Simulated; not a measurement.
**SiC (honeycomb monolayer): a many-body input that goes wrong, and its mend**

Aim: the G0W0 gap of SiC (honeycomb monolayer). The first input has a fault.

Calculated with an electronic-structure code; G0W0 on PBE, plane waves, PAW.

## Step 1: The starting structure

The cell holds 2 atoms: 1 Si and 1 C. Cell: a = 3.097 Å, b = 3.097 Å, c = 23.200 Å, α = 90.0°, β = 90.0°, γ = 120.0°. Vacuum lies along c.

The structure was relaxed with PBE. The runs that relaxed it are not among those shown. The default PAW set here is soft_2. Its files were made with PBE. The Coulomb interaction is cut off across the vacuum.

## Step 2: First try

input.yaml

```yaml
crystal:
  lattice:
    - [3.0965798456, 0.0, 0.0]
    - [-1.5482899228, 2.6817168112, 0.0]
    - [0.0, 0.0, 23.2]
  atoms:
    - { symbol: Si, position: [0.3333333333, 0.6666666667, 0.4999996192] }
    - { symbol: C, position: [0.6666666667, 0.3333333333, 0.5000003808] }
  periodic: [true, true, false]
kpoints:
  mp_grid: { grid: [6, 6, 1] }
hamiltonian:
  xc: pbe
scf:
  occupations: { method: fixed }
gw:
  n_empty_bands: 203
  ecut_chi: 60
  qp_bands: [v2, c2]
  qp_kpoints: band_edges
  screening: { model: contour_deformation }
  plasmon_pole_fit_frequency: 20
```

Started as:

```
> dft run input.yaml --threads 3 --pin off --max-ram 64512MiB --backend cuda --events-out ev --progress --plain --runs-dir out --devices 1 --max-vram 24GiB  # rebuilt from the run's record
```

Numbers of over 12 decimals in the logs are rounded to 6 here.

What it wrote:

```text
Error: inconsistent input (gw.plasmon_pole_fit_frequency, gw.screening.model): the fit frequency is the Godby–Needs plasmon-pole model's, and contour deformation fits no pole — remove gw.plasmon_pole_fit_frequency, or set gw.screening.model: godby_needs
```

Elapsed: 0.07 s, on 3 threads of AMD EPYC 7R13 (Zen 3), shared host; peak memory 0.045 GiB.

**What went wrong?**

The input was rejected at the start.

The program's message: “Error: inconsistent input (gw.plasmon_pole_fit_frequency, gw.screening.model): the fit frequency is the Godby–Needs plasmon-pole model's, and contour deformation fits no pole — remove gw.plasmon_pole_ …”

The fault: fit frequency beside contour deformation. Contour deformation fits no pole, so the key has no meaning there.

## Step 3: A better input

G0W0 replaces the xc potential by the self-energy, built once from these orbitals. Only a window of levels is corrected, while the sums run over the empty bands that the input names.

Edit input.yaml of step 2 so:

```diff
@@ -16,4 +16,4 @@
 gw:
-  n_empty_bands: 203
-  ecut_chi: 60
+  n_empty_bands: 234
+  ecut_chi: 66.0
   qp_bands: [v2, c2]
@@ -21,2 +21 @@
   screening: { model: contour_deformation }
-  plasmon_pole_fit_frequency: 20
```

What it wrote:

```text
Warning: the atoms were moved onto the symmetric positions of the space group found under crystal.symmetry.tolerance 1.0e-5 (fractional; no operation is sought that the atoms, as they stand in a round, miss by more than twice it, and no atom is moved by as much as it), and the run uses the moved positions. Before a round's move an operation carried an atom to 1.77e-5 Å from where it should land, the largest such dist [...]
GPUs: using 1 of 1 available (devices: 1).
[...]
device memory: the entry about to start is reckoned to put 1.2 GiB on a device that reports 51.1 GiB free (of which the cap on the GPU budget leaves the run 24.0 GiB)
GPU FFT provider: cuFFT
GPU libraries: cuBLAS 13.8.2, cuFFT 12.4.0, cuSOLVER 12.3.4
Crystal: 2 atoms, lattice volume = 192.656 Å³
Basis set: ecut = 420 eV, 3737 PW (Γ)
Bands: 8, of which v1, the nominal top of the filled ones, is band 4 counted from 1 (3 counted from 0)
Symmetry: 12 space group operations
[...]
0     3     -6.3615   -19.3315     2.5961   -16.1323  0.7377    -6.9749    -6.9645  root
     0     4     -6.3615   -19.3315     2.5961   -16.1323  0.7377    -6.9749    -6.9645  root
     0     5     -1.9668    -3.5449    -2.7491    -6.8545  0.8012    -1.3980    -1.4062  root
     0     6     -0.3147    -0.7497    -1.2366    -2.1765  0.8858    -0.1239    -0.1246  root
     1     3     -8.0656   -19.4526     3.0805   -15.6781  0.7108    -8.7812    -8.7596  root
     1     4     -6.8335   -19.2913     2.7087   -15.9326  0.7331    -7.4964    -7.4835  root
     1     5     -1.3373    -3.3922    -2.7988    -6.7627  0.7969    -0.7564    -0.7656  root
     1     6      0.1810    -1.2010    -1.5027    -2.9903  0.8646     0.4695     0.4676  root
[...]
6     3    -10.6816   -18.5811     3.9175   -13.8831  0.6788   -11.5232   -11.4621  root
     6     4     -5.0291   -15.3933     1.4254   -13.3584  0.7366    -5.6487    -5.6386  root
     6     5     -2.4719    -6.5861    -3.4123   -10.7395  0.7523    -1.7144    -1.7307  root
     6     6      1.8833    -3.1336    -3.7195    -7.4324  0.7282     2.4322     2.4626  root
[key lines of the parts left out:]
SCF converged after 6 iterations
Free energy (F): -886.150422 eV
Fermi energy:    -5.029061 eV
```

Wall time 6.2 s (1 × NVIDIA H100 80GB HBM3 (shared by 3 runs) with 3 threads); peak memory 1.2 GiB.

Numbers from this step:

```yaml
bands_summed: 238
plane_waves_in_the_screening_matrix: 223
q_points_in_the_mesh: 36
g0w0_gap_on_the_mesh: 3.888 eV
k_of_the_valence_top: 0.3333, 0.3333, 0
k_of_the_conduction_bottom: 0, -0.5, 0
starting_gap_on_the_mesh: 2.543 eV
z_at_the_valence_top: 0.7366
z_at_the_conduction_bottom: 0.7604
least_direct_g0w0_gap_on_the_computed_points: 3.908 eV
```

The gap on the mesh goes from 2.54 eV to 3.89 eV, a correction of +1.34 eV. Between the two edge states, bare exchange in place of the xc potential would open the gap by 6.02 eV, and correlation takes back 4.68 eV.

## Step 4: What came out

```yaml
first_try: refused after 0.07 s
better_run: G0W0 gap on the mesh 3.89 eV (6×6×1 mesh, 234 empty bands, screening to 66 eV)
```

The second run differs in: empty bands, screening cutoff (eV) and plasmon pole fit frequency. Bands and cutoff are finite, so the gap is not at the basis limit. The miss can reach some tenths of an eV and take either sign; the mesh is an error of its own. The mesh in the plane is coarse for a sheet; gap and any exciton binding can still move on denser ones.

[Paths, hosts, dates, memory and timing lines, banners, echoed tables and standing remarks are left out of the program output.]

[Logs are printed without paths, hosts, clocks, repeated set-up lines and the standing remarks that a program may print on its own settings, such as how far it seeks lower states.]

[Runs of the session that timed out or met a known fault of the program may be left out.]

[Cells called generated may have been cut or substituted from an entry of the Crystallography Open Database or the Materials Project.]

[Hosts, paths, dates, database ids (printed as entryN), source tags and the programs' standing remarks are cut or masked in the printed files.]
